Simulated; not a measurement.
**AlB2/SiC/TaN: current against voltage**

Wanted: I(V) for AlB2/SiC/TaN. The lower electrode is AlB2 AlB2(0001), the upper one TaN rock salt(111); the barrier is SiC wurtzite(0001) (whole bilayers). In the first transport cell, after relaxation, the nearest pair of electrode and barrier is B–Si at 2.89 Å, along the normal, too long for a bond, at the lower face and Ta–C at 2.68 Å, along the normal, at the upper one. A gap without bonds adds to the barrier. All share a net of side 3.09 Å, which strains the lower electrode by +2.7 %, the upper one by -1.1 % and the barrier by +0.0 %, against typed lattice constants near PBE's. The first steps treat the bulk electrodes alone.

Main program and level: unnamed code; PBE DFT, plane waves, PAW files, in the first sound run; inputs show where later runs differ.

## 1. Set-up

Symmetry: R-3m, No. 166, trigonal system. The conventional cell has a = 3.090 Å, b = 3.090 Å, c = 7.716 Å, α = 90.00°, β = 90.00°, γ = 120.00°. Nearest to Ta lie 6 N at 2.20 Å. N has 6 Ta at 2.20 Å nearest. Farther neighbours and most contacts between anions are not listed.

Structure file:

```cif
data_structure
_symmetry_space_group_name_H-M 'R-3m:H'
_symmetry_Int_Tables_number 166
_cell_length_a 3.0900
_cell_length_b 3.0900
_cell_length_c 7.7164
_cell_angle_alpha 90.000
_cell_angle_beta 90.000
_cell_angle_gamma 120.000
_cell_volume 63.81
loop_
_atom_site_label
_atom_site_type_symbol
_atom_site_symmetry_multiplicity
_atom_site_Wyckoff_symbol
_atom_site_fract_x
_atom_site_fract_y
_atom_site_fract_z
_atom_site_occupancy
Ta1 Ta 3 a 0.00000 0.00000 0.00000 1
N1 N 3 b 0.33333 0.66667 0.16667 1
```

## 2. The strained electrode

The electrode is held to the junction's net and relaxed along the normal; its spacing is used for the ideal lead layers.

Input file input.yaml:

```yaml
crystal:
  lattice:
    - [3.09, 0.0, 0.0]
    - [-1.545, 2.6760184977, 0.0]
    - [0.0, 0.0, 7.7163834544]
  atoms:
    - { symbol: Ta, position: [0.0, 0.0, 0.0] }
    - { symbol: "N", position: [0.3333333333, 0.6666666667, 0.1666666667] }
    - { symbol: Ta, position: [0.6666666667, 0.3333333333, 0.3333333333] }
    - { symbol: "N", position: [0.0, 0.0, 0.5] }
    - { symbol: Ta, position: [0.3333333333, 0.6666666667, 0.6666666667] }
    - { symbol: "N", position: [0.6666666667, 0.3333333333, 0.8333333333] }
kpoints:
  mp_grid: { grid: [12, 12, 4] }
scf:
  occupations: { method: fermi_dirac, width: 0.1 }
  max_iter: 150
hamiltonian:
  xc: pbe
relax:
  f_tol: 0.01
  max_steps: 40
  cell: { fix: [a, b, angles] }
```

Launch:

```bash
> dft run input.yaml --threads 4 --pin off --max-ram 16384MiB --backend cpu --events-out ev --progress --plain --runs-dir out
```

Numbers of over 12 decimals in the logs are rounded to 6 here.

The log of the run:

```text
Engine: dft, aarch64-unknown-linux-gnu
Pseudopotentials: kind: paw
Pseudopotential: Ta, paw, valence charge 13, recommended cutoff 420 eV (normal), Ta.paw
Pseudopotential: N, paw, valence charge 5, recommended cutoff 420 eV (normal), N.paw
Functional definition: PBE
  parameter kappa = 0.804
  parameter beta = 0.066725
  exchange = pbe_x(kappa = kappa, mu = beta*pi^2/3)
  correlation = pbe_c(beta = beta)
Crystal: 6 atoms, lattice volume = 63.806 Å³
Basis set: ecut = 420 eV, 1225 PW (Γ), exchange–correlation on 48×48×108 points (8 copies of the dense FFT grid, shifted against one another)
Bands: 33, of which v1, the nominal top of the filled ones, is band 27 counted from 1 (26 counted from 0)
Symmetry: 36 space group operations
Space group: R-3m (ITA 166), of the structure as read, at distance tolerance 4.0e-5 Å
k-points: 69 of 576
Non-local potential: Ta, projectors of the file, l = 0: 3, l = 1: 2, l = 2: 2, l = 3: 1
Non-local potential: N, projectors of the file, l = 0: 2, l = 1: 2, l = 2: 1
PAW form: soft (Blöchl's): semilocal exchange-correlation on the pseudo side does not see the compensation charge
PAW one-centre angular grid: Ta, 590 points (default); XC on 64 Gauss nodes
PAW one-centre angular grid: N, 110 points (default); XC on 64 Gauss nodes
Initial density: superposition of atomic densities (neutral atoms: chi_scale 0, normalization atom), corrected by the library's trained network
Initial wavefunctions: pseudopotential atomic-orbital guess
Functional: x = pbe(κ = 0.804, μ = 0.219515), c = pbe(β = 0.066725)
SCF iter   1: F=—  HF=-30953.774704 eV  |F-HF|=—  |Δ(HF+E_count)|=         —  Δρ=1.91e-3  dr2=1.34e-3  ethr=1.77e-3  ⟨swp⟩=5.4  Hψ=20103  notcnv=0  defer=15
automatic band count: the SCF goes on with 39 bands, as 33 were too few: the levels above may hold too much charge
preconditioner: auto → Kerker (q_TF=auto, 2.653 Å⁻¹)  [metal: Δε(μ)=0.042 eV  Ē_g=11.008 eV  σ=0.100 eV  W_gap=0.10  n_scr=24 (ndim 8)  ℏωp=25.5 eV  f_vac=0.000  D(μ)=2.51/eV (n_scr^D=24)]
SCF iter   2: F=—  HF=-30953.774566 eV  |F-HF|=—  |Δ(HF+E_count)|=   1.38e-4  Δρ=1.00e-3  dr2=2.73e-4  ethr=2.48e-6  ⟨swp⟩=2.0  Hψ=5061  notcnv=0  defer=13
SCF iter   3: F=—  HF=-30953.774910 eV  |F-HF|=—  |Δ(HF+E_count)|=   3.45e-4  Δρ=1.84e-4  dr2=1.50e-5  ethr=5.06e-7  ⟨swp⟩=2.0  Hψ=3433  notcnv=0  defer=13
SCF iter   4: F=—  HF=-30953.774950 eV  |F-HF|=—  |Δ(HF+E_count)|=   3.95e-5  Δρ=5.07e-5  dr2=1.04e-6  ethr=2.78e-8  ⟨swp⟩=2.5  Hψ=3553  notcnv=0  defer=13
iter 5 did not close the SCF: its close was put off for the readings that it lacked (scf_convergence_deferred on its scf_iter line)
SCF iter   5: F=-30953.774950 eV  HF=-30953.774950 eV  |F-HF|=6.24e-9  |Δ(HF+E_count)|=   6.85e-8  Δρ=6.37e-6  dr2=1.44e-8  ethr=1.92e-9  ⟨swp⟩=2.7  Hψ=4398  notcnv=0  defer=13
SCF iter   6: F=-30953.774950 eV  HF=-30953.774950 eV  |F-HF|=1.09e-10  |Δ(HF+E_count)|=   8.10e-9  Δρ=1.24e-6  dr2=4.06e-10  ethr=2.67e-11  ⟨swp⟩=2.0  Hψ=7927  notcnv=0
SCF 1 converged in 6 iterations: F = -30953.774950 eV  dr2 = 4.06e-10
  greatest PAW one-centre occupation: 0.999 electrons in one spin orbital (limit 2), on the Ta atom at site 4 (counted from 0), in its partial waves of l = 0
relax step   1: F+E_penalty+E_count = -30953.77494995 eV  Δ(F+E_penalty+E_count) = +0.000e0 eV  max|allowed force component| = 1.153e-26 eV/Å  Δτ_max = 0.0000 Å  P = +4.509 GPa  Ω = 63.806 Å³  fix = [a, b, alpha, beta, gamma]  reactions: a +5.615, b +5.615 GPa  (6 SCF iters, dr2 threshold 1.00e-7 eV, accepted)
Crystal: 6 atoms, lattice volume = 64.247 Å³
Bands: 39, of which v1, the nominal top of the filled ones, is band 27 counted from 1 (26 counted from 0)
Initial density: handed on by an earlier stage of this run
Initial wavefunctions: those handed on with the density
iter 1 solved again at ethr=2.47e-6 eV; its pass at ethr=3.10e-3 eV (dr2=1.33e-3 eV) is discarded
SCF iter   1: F=—  HF=-30953.776280 eV  |F-HF|=—  |Δ(HF+E_count)|=         —  Δρ=1.46e-3  dr2=1.41e-3  ethr=2.47e-6  ⟨swp⟩=2.0  Hψ=11441  notcnv=0
preconditioner: auto → Kerker (q_TF=auto, 2.650 Å⁻¹)  [metal: Δε(μ)=0.011 eV  Ē_g=10.942 eV  σ=0.100 eV  W_gap=0.03  n_scr=24 (ndim 8)  ℏωp=25.4 eV  f_vac=0.000  D(μ)=2.60/eV (n_scr^D=24)]
SCF iter   2: F=—  HF=-30953.776000 eV  |F-HF|=—  |Δ(HF+E_count)|=   2.80e-4  Δρ=7.07e-4  dr2=3.68e-4  ethr=2.47e-6  ⟨swp⟩=1.6  Hψ=2759  notcnv=0
SCF iter   3: F=—  HF=-30953.775922 eV  |F-HF|=—  |Δ(HF+E_count)|=   7.78e-5  Δρ=1.41e-4  dr2=1.68e-5  ethr=6.82e-7  ⟨swp⟩=2.4  Hψ=3398  notcnv=0
iter 4 did not close the SCF: its close was put off for the readings that it lacked (scf_convergence_deferred on its scf_iter line)
SCF iter   4: F=-30953.775917 eV  HF=-30953.775917 eV  |F-HF|=1.58e-7  |Δ(HF+E_count)|=   4.84e-6  Δρ=3.40e-5  dr2=4.40e-7  ethr=3.11e-8  ⟨swp⟩=2.4  Hψ=3817  notcnv=0
iter 5 did not close the SCF: its close was put off for the readings that it lacked (scf_convergence_deferred on its scf_iter line)
SCF iter   5: F=-30953.775917 eV  HF=-30953.775917 eV  |F-HF|=6.95e-10  |Δ(HF+E_count)|=   2.27e-8  Δρ=4.18e-6  dr2=7.27e-9  ethr=8.15e-10  ⟨swp⟩=2.2  Hψ=3690  notcnv=0
SCF iter   6: F=-30953.775917 eV  HF=-30953.775917 eV  |F-HF|=1.82e-11  |Δ(HF+E_count)|=   1.22e-9  Δρ=4.34e-7  dr2=1.02e-10  ethr=1.35e-11  ⟨swp⟩=1.3  Hψ=6827  notcnv=0
SCF 2 converged in 6 iterations: F = -30953.775917 eV  dr2 = 1.02e-10
relax step   2: F+E_penalty+E_count = -30953.77591729 eV  Δ(F+E_penalty+E_count) = -9.673e-4 eV  max|allowed force component| = 3.880e-26 eV/Å  Δτ_max = 0.0000 Å  P = +2.138 GPa  Ω = 64.247 Å³  energy of the carried Pulay correction = -1.375e-3 eV  fix = [a, b, alpha, beta, gamma]  reactions: a +3.491, b +3.491 GPa  (6 SCF iters, dr2 threshold 6.00e-7 eV, accepted)
Crystal: 6 atoms, lattice volume = 64.159 Å³
iter 1 solved again at ethr=9.41e-8 eV; its pass at ethr=3.10e-3 eV (dr2=5.08e-5 eV) is discarded
SCF iter   1: F=—  HF=-30953.776321 eV  |F-HF|=—  |Δ(HF+E_count)|=         —  Δρ=2.86e-4  dr2=5.35e-5  ethr=9.41e-8  ⟨swp⟩=2.5  Hψ=10832  notcnv=0
preconditioner: auto → Kerker (q_TF=auto, 2.651 Å⁻¹)  [metal: Δε(μ)=0.018 eV  Ē_g=10.961 eV  σ=0.100 eV  W_gap=0.04  n_scr=24 (ndim 8)  ℏωp=25.4 eV  f_vac=0.000  D(μ)=2.58/eV (n_scr^D=24)]
SCF iter   2: F=—  HF=-30953.776352 eV  |F-HF|=—  |Δ(HF+E_count)|=   3.11e-5  Δρ=1.38e-4  dr2=1.39e-5  ethr=9.41e-8  ⟨swp⟩=1.6  Hψ=2759  notcnv=0
SCF iter   3: F=—  HF=-30953.776347 eV  |F-HF|=—  |Δ(HF+E_count)|=   4.50e-6  Δρ=2.83e-5  dr2=6.78e-7  ethr=2.58e-8  ⟨swp⟩=2.4  Hψ=3380  notcnv=0
iter 4 did not close the SCF: its close was put off for the readings that it lacked (scf_convergence_deferred on its scf_iter line)
SCF iter   4: F=-30953.776347 eV  HF=-30953.776347 eV  |F-HF|=6.69e-9  |Δ(HF+E_count)|=   1.99e-7  Δρ=6.85e-6  dr2=1.79e-8  ethr=1.26e-9  ⟨swp⟩=2.3  Hψ=3736  notcnv=0
iter 5 did not close the SCF: its close was put off for the readings that it lacked (scf_convergence_deferred on its scf_iter line)
SCF iter   5: F=-30953.776347 eV  HF=-30953.776347 eV  |F-HF|=7.64e-11  |Δ(HF+E_count)|=   1.07e-9  Δρ=8.95e-7  dr2=3.51e-10  ethr=3.31e-11  ⟨swp⟩=2.2  Hψ=3687  notcnv=0
SCF iter   6: F=-30953.776347 eV  HF=-30953.776347 eV  |F-HF|=1.46e-11  |Δ(HF+E_count)|=  3.27e-11  Δρ=8.51e-8  dr2=3.43e-12  ethr=1.00e-12  ⟨swp⟩=1.0  Hψ=6659  notcnv=0
SCF 3 converged in 6 iterations: F = -30953.776347 eV  dr2 = 3.43e-12
relax step   3: F+E_penalty+E_count = -30953.77634724 eV  Δ(F+E_penalty+E_count) = -4.300e-4 eV  max|allowed force component| = 7.795e-27 eV/Å  Δτ_max = 0.0000 Å  P = +2.601 GPa  Ω = 64.159 Å³  energy of the carried Pulay correction = -1.103e-3 eV  fix = [a, b, alpha, beta, gamma]  reactions: a +3.907, b +3.907 GPa  (6 SCF iters, dr2 threshold 6.00e-7 eV, accepted)
Initial wavefunctions: pseudopotential atomic-orbital guess (no wavefunctions were taken with the density)
iter 1 solved again at ethr=4.34e-8 eV; its pass at ethr=3.10e-3 eV (dr2=2.35e-5 eV) is discarded
SCF iter   1: F=—  HF=-30953.777444 eV  |F-HF|=—  |Δ(HF+E_count)|=         —  Δρ=1.38e-4  dr2=3.75e-7  ethr=4.34e-8  ⟨swp⟩=3.2  Hψ=17576  notcnv=0
preconditioner: auto → Kerker (q_TF=auto, 2.651 Å⁻¹)  [metal: Δε(μ)=0.019 eV  Ē_g=10.960 eV  σ=0.100 eV  W_gap=0.05  n_scr=24 (ndim 8)  ℏωp=25.4 eV  f_vac=0.000  D(μ)=2.58/eV (n_scr^D=24)]
SCF iter   2: F=—  HF=-30953.777503 eV  |F-HF|=—  |Δ(HF+E_count)|=   5.92e-5  Δρ=7.01e-5  dr2=9.02e-8  ethr=6.95e-10  ⟨swp⟩=2.3  Hψ=3718  notcnv=0
SCF iter   3: F=—  HF=-30953.777509 eV  |F-HF|=—  |Δ(HF+E_count)|=   6.11e-6  Δρ=3.03e-6  dr2=5.96e-10  ethr=1.67e-10  ⟨swp⟩=2.3  Hψ=3490  notcnv=0
iter 4 did not close the SCF: its close was put off for the readings that it lacked (scf_convergence_deferred on its scf_iter line)
SCF iter   4: F=-30953.777509 eV  HF=-30953.777509 eV  |F-HF|=7.64e-11  |Δ(HF+E_count)|=   8.19e-9  Δρ=3.07e-7  dr2=1.22e-11  ethr=1.10e-12  ⟨swp⟩=2.2  Hψ=4003  notcnv=0
iter 5 did not close the SCF: its close was put off for the readings that it lacked (scf_convergence_deferred on its scf_iter line)
SCF iter   5: F=-30953.777509 eV  HF=-30953.777509 eV  |F-HF|=0.00e0  |Δ(HF+E_count)|=  8.00e-11  Δρ=2.93e-8  dr2=3.78e-13  ethr=1.00e-12  ⟨swp⟩=1.0  Hψ=2691  notcnv=0
iter 6 did not close the SCF: its close was put off for the readings that it lacked (scf_convergence_deferred on its scf_iter line)
SCF iter   6: F=-30953.777509 eV  HF=-30953.777509 eV  |F-HF|=0.00e0  |Δ(HF+E_count)|=    0.00e0  Δρ=7.86e-9  dr2=3.97e-14  ethr=1.00e-12  ⟨swp⟩=1.0  Hψ=2691  notcnv=0
iter 7 did not close the SCF: its close was put off for the readings that it lacked (scf_convergence_deferred on its scf_iter line)
SCF iter   7: F=-30953.777509 eV  HF=-30953.777509 eV  |F-HF|=0.00e0  |Δ(HF+E_count)|=  7.28e-12  Δρ=3.76e-9  dr2=8.30e-15  ethr=1.00e-12  ⟨swp⟩=1.0  Hψ=2691  notcnv=0
SCF iter   8: F=-30953.777509 eV  HF=-30953.777509 eV  |F-HF|=1.82e-11  |Δ(HF+E_count)|=  1.82e-11  Δρ=6.58e-10  dr2=2.03e-16  ethr=1.00e-12  ⟨swp⟩=1.5  Hψ=5711  notcnv=0
SCF 4 converged in 8 iterations: F = -30953.777509 eV  dr2 = 2.03e-16
relax step   4: F+E_penalty+E_count = -30953.77750942 eV  Δ(F+E_penalty+E_count) = -1.162e-3 eV  max|allowed force component| = 6.873e-28 eV/Å  Δτ_max = 0.0000 Å  P = +2.629 GPa  Ω = 64.159 Å³  fix = [a, b, alpha, beta, gamma]  reactions: a +3.923, b +3.923 GPa  stress off target by 4.10e-2 GPa on what of the cell is left free  SCF on the basis re-selected at this cell (its energy is not comparable with the rows above)  (8 SCF iters)
basis re-selected at this cell: Δ(F+E_penalty+E_count) = -1.162e-3 eV, ΔP = +0.029 GPa vs the last step (what re-selecting the basis moved, of the pressure what is left beyond the Pulay correction that the steps carried, after the strain that the cell walked since its last selection, with what the two solves' SCF thresholds leave and, on support functions, any second-order correction that the steps lacked; it is no m [...]
SCF converged after 8 iterations
Free energy (F): -30953.777509 eV
Harris-Foulkes:  -30953.777509 eV  (|F-HF|=1.82e-11)
Internal energy: -30953.692811 eV  (E = F + TS)
E sigma→0 (E₀):  -30953.735160 eV
Entropy (-TS):   -0.084698 eV (-14.116 meV/atom)
Fermi energy:    21.550960 eV
--- Per-component energies (eV) ---
  E_band       = -138.965688
  E_kinetic    = 1502.951331
  E_local      = -1761.210913  (includes V_loc(G=0)·N_el)
  E_nonlocal   = 179.802384
  E_hartree    = 592.751739
  E_xc         = -840.374950
  E_vxc        = -847.939806  (∫ρ·V_xc dr)
  E_paw        = -25572.935778  (= ΣΔE_a)
  E_vpaw       = -398.072853  (= ΣTr[D̂ρ^β])
  E_aug_tail   = 0.000690  (compensation charges beyond the density's cutoff)
  E_ewald      = -5054.677315
  E_smearing   = -0.084698  (= −TS)
  E_closure    = 0.000000  (closes the sum)
  Σ components = -30953.777509   (vs F -30953.777509, Δ=0.00e0)
--- Forces (eV/Å), atoms counted from 1 ---
  atom   1  Ta     0.00000000    -0.00000000     0.00000000
  atom   2  N      0.00000000     0.00000000     0.00000000
  atom   3  Ta    -0.00000000     0.00000000     0.00000000
  atom   4  N      0.00000000     0.00000000     0.00000000
  atom   5  Ta     0.00000000     0.00000000     0.00000000
  atom   6  N     -0.00000000     0.00000000    -0.00000000
  max |Σ_I F_I| component: 4.65e-28 eV/Å
--- Stress (GPa, compression-positive) ---
        3.923477       0.000000       0.000000
        0.000000       3.923477      -0.000000
        0.000000      -0.000000       0.040956
  P = ⅓ Tr σ = 2.6293 GPa (26.293 kbar)
--- Relaxed structure (3 steps of the walk, 3 accepted, 1 SCFs on fresh bases) ---
  F+E_penalty+E_count = -30953.77750942 eV   max|allowed force component| = 6.873e-28 eV/Å   (the final SCF, on the basis selected at the relaxed cell)
  cell:  # Å, volume = 64.1594 Å³
    - [3.090000, 0, 0]
    - [-1.545000, 2.676018, 0]
    - [0, 0, 7.759127]
  atoms:
    - { symbol: Ta, position: [0, 0, 0] }
    - { symbol: N, position: [0.333333, 0.666667, 0.166667] }
    - { symbol: Ta, position: [0.666667, 0.333333, 0.333333] }
    - { symbol: N, position: [0, 0, 0.500000] }
    - { symbol: Ta, position: [0.333333, 0.666667, 0.666667] }
    - { symbol: N, position: [0.666667, 0.333333, 0.833333] }
```

Elapsed: 9.1 s, on 4 threads of Arm Neoverse V1, shared host; peak memory 0.46 GiB; 34 s of CPU time.

Step by step:

```csv
step,energy less that of the first step (eV),largest force component (eV/Å),pressure (GPa),volume (Å³)
1,0.0000,0.0000,4.51,63.81
2,-0.0010,0.0000,2.14,64.25
3,-0.0014,0.0000,2.60,64.16
4*,-0.0026,0.0000,2.63,64.16
```

Relaxation steps marked * repeat the geometry before them on a plane-wave basis chosen anew for their cell, so energy and pressure can jump there.

Forces are held to the 36 operations that the run works with; a distortion that breaks them can't arise in this run.

```csv
"conventional cell, symmetrised",before,after,change
a (Å),3.090,3.090,+0.0 %
b (Å),3.090,3.090,+0.0 %
c (Å),7.716,7.759,+0.6 %
volume (Å³/atom),10.63,10.69,+0.6 %
```

Final coordinates:

```xyz
6
Lattice="3.0900 0.0000 0.0000 -1.5450 2.6760 0.0000 0.0000 0.0000 7.7591" Properties=species:S:1:pos:R:3 pbc="T T T"
Ta    0.0000    0.0000    0.0000
N     0.0000    1.7840    1.2932
Ta    1.5450    0.8920    2.5864
N     0.0000    0.0000    3.8796
Ta    0.0000    1.7840    5.1728
N     1.5450    0.8920    6.4659
```

This step gave:

* free energy: -30953.7775 eV
* Fermi energy: 21.55 eV
* pressure: 2.629 GPa

(Part 1 of 5 ends here.)

[Logs are printed without paths, hosts, clocks, repeated set-up lines and the standing remarks that a program may print on its own settings, such as how far it seeks lower states.]

[Hosts, paths, dates, database ids (printed as entryN), source tags and the programs' standing remarks are cut or masked in the printed files.]
